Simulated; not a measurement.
**Σ13 (510)[001] symmetric tilt boundary in BaF2 (156 atoms): cheaper and dearer calculations compared**

One fixed geometry of Σ13 (510)[001] symmetric tilt boundary in BaF2 (156 atoms) is solved on a ladder of settings. A setting counts as converged where the r.m.s. difference of forces stays under 1 % of the r.m.s. force.

Program: an electronic-structure code. Level of theory: Kohn-Sham DFT, PBE, PAW (set soft_2), plane waves. Results are calculated unless marked as measured.

## (1) Set-up

The cell holds 156 atoms: 52 Ba and 104 F. Its edges and angles: a = 6.200 Å, b = 15.807 Å, c = 35.054 Å, α = 90.0°, β = 90.0°, γ = 90.0°. It derives from BaF2 (fluorite-type). Fluorite-type BaF2 (a = 6.2 Å); two grains mirrored in (510), tilt axis [001], misorientation 22.62 deg; 1 x 1 boundary periods, 1 lattice periods a grain, two boundaries a cell, upper grain shifted by [0.5, 0.925] of the boundary cell and opened by 1.72 Å, no atom removed; not relaxed, displaced by a Gaussian of 0.02 Å. Regions: lower grain, 78 atoms (26 Ba and 52 F); upper grain, 78 atoms (26 Ba and 52 F).

What the set-up can't give: The host structure and its lattice constant were typed by rule, without a check against the phase diagram. Spin–orbit coupling is left out, which matters for the levels of the heavy elements.

## (2) Plane-wave single point

This run is the reference for what follows, at a cutoff of 420 eV.

input.yaml

```yaml
crystal:
  lattice:
    - [6.2, 0.0, 0.0]
    - [0.0, 15.80696, 0.0]
    - [0.0, 0.0, 35.05392]
  atoms:
    - { symbol: Ba, position: [0.01053, 0.92231, 0.27653] }
    - { symbol: F, position: [0.2522, 0.8462, 0.32945] }
    - { symbol: F, position: [0.74128, 0.69334, 0.43411] }
    - { symbol: Ba, position: [0.99938, 0.77044, 0.3821] }
    - { symbol: F, position: [0.24539, 0.69264, 0.43347] }
    - { symbol: F, position: [0.748, 0.53659, 0.08631] }
    - { symbol: Ba, position: [0.50378, 0.96222, 0.36448] }
    - { symbol: F, position: [0.75089, 0.8848, 0.41652] }
    - { symbol: F, position: [0.24684, 0.72954, 0.0701] }
    - { symbol: Ba, position: [0.00183, 0.84744, 0.1037] }
    - { symbol: F, position: [0.25344, 0.7708, 0.15636] }
    - { symbol: F, position: [0.75162, 0.61454, 0.25899] }
    - { symbol: Ba, position: [0.0001, 0.69419, 0.20882] }
    - { symbol: F, position: [0.2507, 0.61409, 0.26033] }
    - { symbol: F, position: [0.75014, 0.46062, 0.36411] }
    - { symbol: Ba, position: [0.00344, 0.53809, 0.31266] }
    - { symbol: F, position: [0.25103, 0.4612, 0.36472] }
    - { symbol: F, position: [0.75595, 0.30643, 0.01906] }
    - { symbol: Ba, position: [0.00653, 0.38475, 0.41628] }
    - { symbol: F, position: [0.2513, 0.30685, 0.01767] }
    - { symbol: F, position: [0.74798, 0.15526, 0.12123] }
    - { symbol: Ba, position: [0.50565, 0.88546, 0.19005] }
    - { symbol: F, position: [0.74877, 0.8063, 0.24335] }
    - { symbol: F, position: [0.24639, 0.6558, 0.34764] }
    - { symbol: Ba, position: [0.50361, 0.73024, 0.29511] }
    - { symbol: F, position: [0.75307, 0.65292, 0.34683] }
    - { symbol: F, position: [0.2474, 0.49931, 0.999] }
    - { symbol: Ba, position: [0.50448, 0.57755, 0.39874] }
    - { symbol: F, position: [0.74763, 0.4998, 3.0e-05] }
    - { symbol: F, position: [0.25072, 0.34782, 0.10306] }
    - { symbol: Ba, position: [0.00866, 0.6132, 0.03458] }
    - { symbol: F, position: [0.25284, 0.53856, 0.08704] }
    [... 118 atom lines left out ...]
    - { symbol: Ba, position: [0.49784, 0.92327, 0.50019] }
    - { symbol: F, position: [0.74804, 0.84904, 0.8994] }
    - { symbol: F, position: [0.24489, 0.69504, 0.79485] }
    - { symbol: Ba, position: [0.99402, 0.96326, 0.86501] }
    - { symbol: F, position: [0.24957, 0.8872, 0.81277] }
    - { symbol: F, position: [0.74748, 0.73393, 0.70771] }
kpoints:
  mp_grid: { grid: [2, 1, 1] }
hamiltonian:
  xc: pbe
scf:
  occupations: { method: gaussian, width: 0.025 }
output:
  forces: true
  stress: true
  populations: true
  dos:
    method: { smearing: { sigma: 0.08 } }
    de: 0.1
    projected:
      site_lists:
        Ba: [Ba]
        F: [F]
        lower_grain: [0, 1, 2, 3, 4, 5, 6, 7, 8, 9, 10, 11, 12, 13, 14, 15, 16, 17, 18, 19, 20, 21, 22, 23, 24, 25, 26, 27, 28, 29, 30, 31, 32, 33, 34, 35, 36, 37, 38, 39, 40, 41, 42, 43, 44, 45, 46, 47, 48, 49, 50, 51, 52, 53, 54, 55, 56, 57, 58, 59, 60, 61, 62, 63, 64, 65, 66, 67, 68, 69, 70, 71, 72, 73, 74, 75, 76, 77]
        upper_grain: [78, 79, 80, 81, 82, 83, 84, 85, 86, 87, 88, 89, 90, 91, 92, 93, 94, 95, 96, 97, 98, 99, 100, 101, 102, 103, 104, 105, 106, 107, 108, 109, 110, 111, 112, 113, 114, 115, 116, 117, 118, 119, 120, 121, 122, 123, 124, 125, 126, 127, 128, 129, 130, 131, 132, 133, 134, 135, 136, 137, 138, 139, 140, 141, 142, 143, 144, 145, 146, 147, 148, 149, 150, 151, 152, 153, 154, 155]
  eigenvalues: true
  write_density: true
  write_potential: true
  volumetric_format: npy
  elf: true
```

Launch:

```sh
dft run input.yaml --threads 4 --pin off --max-ram 15872MiB --backend cpu --events-out ev --progress --plain --runs-dir out
```

Numbers of over 12 decimals in the logs are rounded to 6 here.

The program printed:

```text
Engine: dft, x86_64-unknown-linux-gnu
Pseudopotentials: kind: paw
Pseudopotential: Ba, paw, valence charge 10, recommended cutoff 420 eV (normal), Ba.paw
Pseudopotential: F, paw, valence charge 7, recommended cutoff 420 eV (normal), F.paw
[... 5 lines on functional and potentials left out ...]
Crystal: 156 atoms, lattice volume = 3435.395 Å³
Basis set: ecut = 420 eV, 67265 PW (Γ), exchange–correlation on 90×216×480 points (8 copies of the dense FFT grid, shifted against one another)
Bands: 780, of which v1, the nominal top of the filled ones, is band 624 counted from 1 (623 counted from 0)
Symmetry: 1 space group operations
Space group: P1 (ITA 1), of the structure as read, at distance tolerance 1.5e-4 Å
k-points: 2
[... 5 lines on functional and potentials left out ...]
Initial density: superposition of atomic densities (neutral atoms: chi_scale 0, normalization atom), corrected by the library's trained network
Initial wavefunctions: pseudopotential atomic-orbital guess
Functional: x = pbe(κ = 0.804, μ = 0.219515), c = pbe(β = 0.066725)
SCF iter   1: F=—  HF=-393727.465355 eV  |F-HF|=—  |Δ(HF+E_count)|=         —  Δρ=1.26e-2  dr2=7.60e0  ethr=1.77e-3  ⟨swp⟩=7.0  Hψ=7174  notcnv=0  defer=228
preconditioner: auto → Resta (q_TF=auto, 2.305 Å⁻¹)  ε∞=3.4  [insulator: Δε(μ)=0.187 eV  Ē_g=13.587 eV  σ=0.025 eV  W_gap=1.00  n_scr=726 (ndim 8)  ℏωp=21.1 eV  f_vac=0.168  D(μ)=0.00/eV (n_scr^D=0)  ε∞_Penn≈3.4]
SCF iter   2: F=—  HF=-393730.640611 eV  |F-HF|=—  |Δ(HF+E_count)|=    3.18e0  Δρ=4.47e-2  dr2=1.16e2  ethr=6.09e-4  ⟨swp⟩=3.0  Hψ=2862  notcnv=0  defer=298  recentre
preconditioner: auto → LDOS  [metal: Δε(μ)=0.011 eV  Ē_g=11.752 eV  σ=0.025 eV  W_gap=0.24  n_scr=726 (ndim 8)  ℏωp=19.9 eV  f_vac=0.169  D(μ)=116.40/eV (n_scr^D=890)  β→1.0]
SCF iter   3: F=—  HF=-393727.193755 eV  |F-HF|=—  |Δ(HF+E_count)|=    3.45e0  Δρ=9.90e-3  dr2=1.51e1  ethr=6.09e-4  ⟨swp⟩=2.0  Hψ=2750  notcnv=0  defer=298
SCF iter   4: F=—  HF=-393727.000805 eV  |F-HF|=—  |Δ(HF+E_count)|=   1.93e-1  Δρ=1.41e-2  dr2=7.63e0  ethr=6.09e-4  ⟨swp⟩=2.0  Hψ=1804  notcnv=0  defer=297
SCF iter   5: F=—  HF=-393726.749601 eV  |F-HF|=—  |Δ(HF+E_count)|=   2.51e-1  Δρ=5.70e-3  dr2=3.69e0  ethr=6.09e-4  ⟨swp⟩=1.0  Hψ=1262  notcnv=0  defer=297
SCF iter   6: F=—  HF=-393726.911878 eV  |F-HF|=—  |Δ(HF+E_count)|=   1.62e-1  Δρ=1.24e-2  dr2=6.29e0  ethr=2.96e-4  ⟨swp⟩=2.0  Hψ=1274  notcnv=0  defer=298
SCF iter   7: F=—  HF=-393726.629805 eV  |F-HF|=—  |Δ(HF+E_count)|=   2.82e-1  Δρ=4.24e-3  dr2=7.48e-1  ethr=2.96e-4  ⟨swp⟩=2.0  Hψ=1838  notcnv=0  defer=298
SCF iter   8: F=—  HF=-393726.629015 eV  |F-HF|=—  |Δ(HF+E_count)|=   7.90e-4  Δρ=2.81e-3  dr2=4.03e-1  ethr=5.99e-5  ⟨swp⟩=2.0  Hψ=1271  notcnv=0  defer=298
SCF iter   9: F=—  HF=-393726.659969 eV  |F-HF|=—  |Δ(HF+E_count)|=   3.10e-2  Δρ=8.83e-3  dr2=3.66e0  ethr=3.23e-5  ⟨swp⟩=2.0  Hψ=1308  notcnv=0  defer=298  recentre
SCF iter  10: F=—  HF=-393726.638420 eV  |F-HF|=—  |Δ(HF+E_count)|=   2.15e-2  Δρ=7.13e-3  dr2=2.31e0  ethr=3.23e-5  ⟨swp⟩=1.5  Hψ=1263  notcnv=0  defer=298
[...]
SCF iter  33: F=—  HF=-393726.584247 eV  |F-HF|=—  |Δ(HF+E_count)|=   1.60e-6  Δρ=1.01e-5  dr2=3.83e-6  ethr=4.25e-10  ⟨swp⟩=2.0  Hψ=2417  notcnv=0  defer=292
SCF iter  34: F=—  HF=-393726.584248 eV  |F-HF|=—  |Δ(HF+E_count)|=   6.56e-7  Δρ=6.40e-6  dr2=1.42e-6  ethr=3.07e-10  ⟨swp⟩=2.0  Hψ=2295  notcnv=0  defer=292
SCF iter  35: F=—  HF=-393726.584248 eV  |F-HF|=—  |Δ(HF+E_count)|=   1.51e-7  Δρ=5.56e-6  dr2=1.38e-6  ethr=1.14e-10  ⟨swp⟩=2.0  Hψ=1677  notcnv=0  defer=292
SCF iter  36: F=—  HF=-393726.584248 eV  |F-HF|=—  |Δ(HF+E_count)|=   7.89e-8  Δρ=4.18e-6  dr2=6.34e-7  ethr=1.10e-10  ⟨swp⟩=1.5  Hψ=1269  notcnv=0  defer=292
SCF iter  37: F=—  HF=-393726.584248 eV  |F-HF|=—  |Δ(HF+E_count)|=   6.69e-8  Δρ=3.64e-6  dr2=4.87e-7  ethr=5.08e-11  ⟨swp⟩=2.0  Hψ=1284  notcnv=0  defer=292
SCF iter  38: F=—  HF=-393726.584248 eV  |F-HF|=—  |Δ(HF+E_count)|=   3.78e-8  Δρ=3.06e-6  dr2=3.41e-7  ethr=3.90e-11  ⟨swp⟩=1.0  Hψ=1268  notcnv=0  defer=292
SCF iter  39: F=—  HF=-393726.584248 eV  |F-HF|=—  |Δ(HF+E_count)|=   2.88e-8  Δρ=2.47e-6  dr2=2.16e-7  ethr=2.73e-11  ⟨swp⟩=2.0  Hψ=1285  notcnv=0  defer=292
SCF iter  40: F=—  HF=-393726.584248 eV  |F-HF|=—  |Δ(HF+E_count)|=  6.40e-10  Δρ=2.28e-6  dr2=1.90e-7  ethr=1.73e-11  ⟨swp⟩=1.0  Hψ=1268  notcnv=0  defer=292
SCF iter  41: F=—  HF=-393726.584248 eV  |F-HF|=—  |Δ(HF+E_count)|=   1.20e-8  Δρ=1.92e-6  dr2=1.35e-7  ethr=1.53e-11  ⟨swp⟩=1.0  Hψ=1268  notcnv=0  defer=292
SCF iter  42: F=-393726.584248 eV  HF=-393726.584248 eV  |F-HF|=4.93e-8  |Δ(HF+E_count)|=   8.91e-9  Δρ=1.37e-6  dr2=8.50e-8  ethr=8.01e-12  ⟨swp⟩=24.5  Hψ=15231  notcnv=0
SCF 1 converged in 42 iterations: F = -393726.584248 eV  dr2 = 8.50e-8
  greatest PAW one-centre occupation: 0.956 electrons in one spin orbital (limit 2), on the Ba atom at site 120 (counted from 0), in its partial waves of l = 0
SCF converged after 42 iterations
Free energy (F): -393726.584248 eV
Harris-Foulkes:  -393726.584248 eV  (|F-HF|=4.93e-8)
Internal energy: -393726.559485 eV  (E = F + TS)
E sigma→0 (E₀):  -393726.571866 eV
Entropy (-TS):   -0.024763 eV (-0.159 meV/atom)
Fermi energy:    4.899929 eV
--- Per-component energies (eV) ---
  E_band       = -6506.813323
  E_kinetic    = 30277.357427
  E_local      = -102077.227987  (includes V_loc(G=0)·N_el)
  E_nonlocal   = 10580.953232
  E_hartree    = 40607.755240
  E_xc         = -17132.815861
  E_vxc        = -17803.056496  (∫ρ·V_xc dr)
  E_paw        = -292571.218269  (= ΣΔE_a)
  E_vpaw       = -8700.574759  (= ΣTr[D̂ρ^β])
  E_aug_tail   = 0.214257  (compensation charges beyond the density's cutoff)
  E_ewald      = -63411.577523
  E_smearing   = -0.024763  (= −TS)
  E_closure    = 0.000000  (closes the sum)
  Σ components = -393726.584248   (vs F -393726.584248, Δ=0.00e0)
--- Forces (eV/Å), atoms counted from 1 ---
  atom   1  Ba    -0.28669921    -0.15707674     0.66482521
  atom   2  F      0.07920439    -0.00781581    -0.49990900
  atom   3  F     -0.22891361    -0.82264782    -1.02943117
  atom   4  Ba    -0.02892149     0.65862417     1.92805416
  atom   5  F      0.28134772    -0.80570459    -0.94393639
  atom   6  F      0.35997776     0.81728344    -0.08572126
  atom   7  Ba    -0.13597645    -1.31779644     0.91674578
  atom   8  F     -0.40996035     0.50809590     0.09817964
  atom   9  F      0.37570820     0.27359972    -0.98019682
  atom  10  Ba    -0.05704110     0.31407813     0.99458998
  atom  11  F     -0.09925392    -0.03524493    -0.36333838
  atom  12  F      0.09397372    -0.09928375     0.17765256
  atom  13  Ba     0.00876064    -0.14314832     0.12940744
  atom  14  F     -0.06740936    -0.07710992     0.03946581
[...]
atom 155  F      0.11381335    -0.45565446    -0.14279375
  atom 156  F     -0.06942991    -0.09787501     0.22549979
  max |Σ_I F_I| component: 4.46e-5 eV/Å
--- Stress (GPa, compression-positive) ---
        0.630150       0.009197       0.008792
        0.009197      -0.050465       0.008507
        0.008792       0.008507      -1.112529
  P = ⅓ Tr σ = -0.1776 GPa (-1.776 kbar)
--- Band table (eV) ---
  k-point 0: bands = ["-24.3439", "-24.3208", "-24.1278", "-24.0813", [... 764 levels ...], "11.4857", "11.5119", "11.5143", "11.5227", "11.5254", "11.5406", "11.5460", "11.5775", "11.5820", "11.5924", "11.6029", "11.6080"]
  k-point 1: bands = ["-24.3430", "-24.3200", "-24.1259", "-24.0797", [... 764 levels ...], "11.4635", "11.4646", "11.4713", "11.4758", "11.4839", "11.4880", "11.4923", "11.4981", "11.5012", "11.5109", "11.5160", "11.5299"]
--- Löwdin populations: 156 sites ---
  site symbol       q [e]
     0     Ba      8.2032
     1      F      7.7870
     2      F      7.6397
[...]
155      F      7.7876
  spilling = 0.009970 (of n_electrons = 1248.000000)
```

Elapsed: 8.2 min, on 4 threads of Intel Xeon Platinum 8488C (Sapphire Rapids), shared host; peak memory 12 GiB.

The program notes that it cut back its work space to fit the memory limit.

The run gave:

- free energy: -393726.5842 eV
- free energy per atom: -2523.8884 eV/atom
- SCF cycles: 42
- pressure: -0.1776 GPa
- r.m.s. force component: 0.6933 eV/Å
- longest force: 3.422 eV/Å
- Fermi energy: 4.9 eV
- levels partly filled by over 2 per cent: 4
- spilling of the projection: 0.00997

The r.m.s. force component of 0.69 eV/Å and the pressure of -0.18 GPa set the scale for the differences below.

## (3) Dispersion D3(BJ)

Semilocal functionals miss long-range dispersion, so a term for it is added. Such a term doesn't depend on the density, so the levels stay.

This step: Kohn-Sham DFT, PBE+D3(BJ), PAW (set soft_2), plane waves.

Changes to input.yaml since step 2:

```diff
@@ -11,2 +11,3 @@
   xc: pbe
+  dispersion: d3bj
 scf:
@@ -18,3 +19,3 @@
   dos:
-    method: { smearing: { sigma: 0.08 } }
+    method: { smearing: { sigma: 0.15 } }
     de: 0.1
@@ -27,5 +28 @@
   eigenvalues: true
-  write_density: true
-  write_potential: true
-  volumetric_format: npy
-  elf: true
```

The program printed:

```text
[...]
Crystal: 156 atoms, lattice volume = 3435.395 Å³
Basis set: ecut = 420 eV, 67265 PW (Γ), exchange–correlation on 90×216×480 points (8 copies of the dense FFT grid, shifted against one another)
Bands: 780, of which v1, the nominal top of the filled ones, is band 624 counted from 1 (623 counted from 0)
Symmetry: 1 space group operations
[...]
k-points: 2
[...]
SCF iter   1: F=—  HF=-393746.505587 eV  |F-HF|=—  |Δ(HF+E_count)|=         —  Δρ=1.26e-2  dr2=7.60e0  ethr=1.77e-3  ⟨swp⟩=7.0  Hψ=7174  notcnv=0  defer=228
[...]
SCF iter  41: F=—  HF=-393745.624479 eV  |F-HF|=—  |Δ(HF+E_count)|=   1.20e-8  Δρ=1.92e-6  dr2=1.35e-7  ethr=1.53e-11  ⟨swp⟩=1.0  Hψ=1268  notcnv=0  defer=292
SCF iter  42: F=-393745.624479 eV  HF=-393745.624479 eV  |F-HF|=4.95e-8  |Δ(HF+E_count)|=   8.85e-9  Δρ=1.37e-6  dr2=8.51e-8  ethr=8.01e-12  ⟨swp⟩=19.5  Hψ=10430  notcnv=0
SCF 1 converged in 42 iterations: F = -393745.624479 eV  dr2 = 8.51e-8
[...]
SCF converged after 42 iterations
Free energy (F): -393745.624479 eV
[...]
Internal energy: -393745.599716 eV  (E = F + TS)
E sigma→0 (E₀):  -393745.612098 eV
Entropy (-TS):   -0.024763 eV (-0.159 meV/atom)
Fermi energy:    4.899929 eV
[...]
Σ components = -393745.624479   (vs F -393745.624479, Δ=0.00e0)
--- Forces (eV/Å), atoms counted from 1 ---
  atom   1  Ba    -0.28584589    -0.15642481     0.65421491
  atom   2  F      0.07919353    -0.00834623    -0.50476683
  atom   3  F     -0.23002575    -0.82035390    -1.03195572
  atom   4  Ba    -0.02904382     0.66346361     1.91484169
[...]
atom 156  F     -0.06959930    -0.09777547     0.22573344
  max |Σ_I F_I| component: 4.45e-5 eV/Å
--- Stress (GPa, compression-positive) ---
       -0.274432       0.009267       0.008722
        0.009267      -0.953653       0.008650
        0.008722       0.008650      -1.990275
  P = ⅓ Tr σ = -1.0728 GPa (-10.728 kbar)
--- Band table (eV) ---
[...]
--- Löwdin populations: 156 sites ---
  site symbol       q [e]
     0     Ba      8.2032
     1      F      7.7870
     2      F      7.6397
[...]
155      F      7.7876
  spilling = 0.009970 (of n_electrons = 1248.000000)
```

Wall time 7.9 min (4 threads); peak memory 12 GiB; 31 min of CPU time.

Forces differ from the reference by 4.9 meV/Å r.m.s., 0.71 % of their size; the pressure by -0.90 GPa.

## (4) Cutoff 350 eV

The basis is cut, and this run measures the price in accuracy. It goes from 420 to 350 eV.

This step: Kohn-Sham DFT, PBE, PAW (set soft_2), plane waves.

Changes to input.yaml since step 3:

```diff
@@ -11,3 +11,2 @@
   xc: pbe
-  dispersion: d3bj
 scf:
@@ -19,3 +18,3 @@
   dos:
-    method: { smearing: { sigma: 0.15 } }
+    method: { smearing: { sigma: 0.08 } }
     de: 0.1
@@ -28 +27,3 @@
   eigenvalues: true
+basis:
+  ecutwfc: "350 eV"
```

The program printed:

```text
Warning: basis.ecutwfc = 350 eV is below the records' recommended 420 eV, and the density's cutoff is lower with it unless basis.ecutrho_ratio is high enough to keep the records' density cutoff: compare with a run at a higher cutoff
[...]
Crystal: 156 atoms, lattice volume = 3435.395 Å³
Basis set: ecut = 350 eV, 51161 PW (Γ), exchange–correlation on 80×200×432 points (8 copies of the dense FFT grid, shifted against one another)
Bands: 780, of which v1, the nominal top of the filled ones, is band 624 counted from 1 (623 counted from 0)
Symmetry: 1 space group operations
[...]
k-points: 2
[...]
SCF iter   1: F=—  HF=-393715.683334 eV  |F-HF|=—  |Δ(HF+E_count)|=         —  Δρ=1.38e-2  dr2=7.74e0  ethr=1.77e-3  ⟨swp⟩=6.0  Hψ=6634  notcnv=0  defer=282
[...]
SCF iter  46: F=—  HF=-393714.832876 eV  |F-HF|=—  |Δ(HF+E_count)|=   9.08e-9  Δρ=1.56e-6  dr2=1.01e-7  ethr=1.55e-11  ⟨swp⟩=2.0  Hψ=1559  notcnv=0  defer=298
SCF iter  47: F=-393714.832876 eV  HF=-393714.832876 eV  |F-HF|=3.76e-8  |Δ(HF+E_count)|=   1.56e-8  Δρ=1.26e-6  dr2=6.48e-8  ethr=8.01e-12  ⟨swp⟩=21.5  Hψ=9689  notcnv=0
SCF 1 converged in 47 iterations: F = -393714.832876 eV  dr2 = 6.48e-8
[...]
SCF converged after 47 iterations
Free energy (F): -393714.832876 eV
[...]
Internal energy: -393714.808044 eV  (E = F + TS)
E sigma→0 (E₀):  -393714.820460 eV
Entropy (-TS):   -0.024832 eV (-0.159 meV/atom)
Fermi energy:    4.892519 eV
[...]
Σ components = -393714.832876   (vs F -393714.832876, Δ=0.00e0)
--- Forces (eV/Å), atoms counted from 1 ---
  atom   1  Ba    -0.28140506    -0.15572671     0.66316459
  atom   2  F      0.07776970    -0.00770461    -0.50213691
  atom   3  F     -0.23119300    -0.82330890    -1.02933053
  atom   4  Ba    -0.02607719     0.65989540     1.93136834
[...]
atom 156  F     -0.06881287    -0.09869823     0.22647560
  max |Σ_I F_I| component: 1.74e-4 eV/Å
--- Stress (GPa, compression-positive) ---
        0.618578       0.008627       0.008634
        0.008627      -0.084692       0.008226
        0.008634       0.008226      -1.137081
  P = ⅓ Tr σ = -0.2011 GPa (-2.011 kbar)
--- Band table (eV) ---
[...]
--- Löwdin populations: 156 sites ---
  site symbol       q [e]
     0     Ba      8.2017
     1      F      7.7920
     2      F      7.6437
[...]
155      F      7.7927
  spilling = 0.009620 (of n_electrons = 1248.000000)
```

Run time: 5 min. Hardware: 4 threads; peak memory 11 GiB; 20 min of CPU time.

The program notes that the cutoff lies under the one recommended for these potentials.

Forces differ from the reference by 1.7 meV/Å r.m.s., 0.24 % of their size, well within a tolerance of 1 %; the energy by +75 meV/atom and the pressure by -0.024 GPa.

[end of part 1 of 3]

[Logs are printed without paths, hosts, clocks, repeated set-up lines and the standing remarks that a program may print on its own settings, such as how far it seeks lower states.]

[Hosts, paths, dates, database ids (printed as entryN), source tags and the programs' standing remarks are cut or masked in the printed files.]
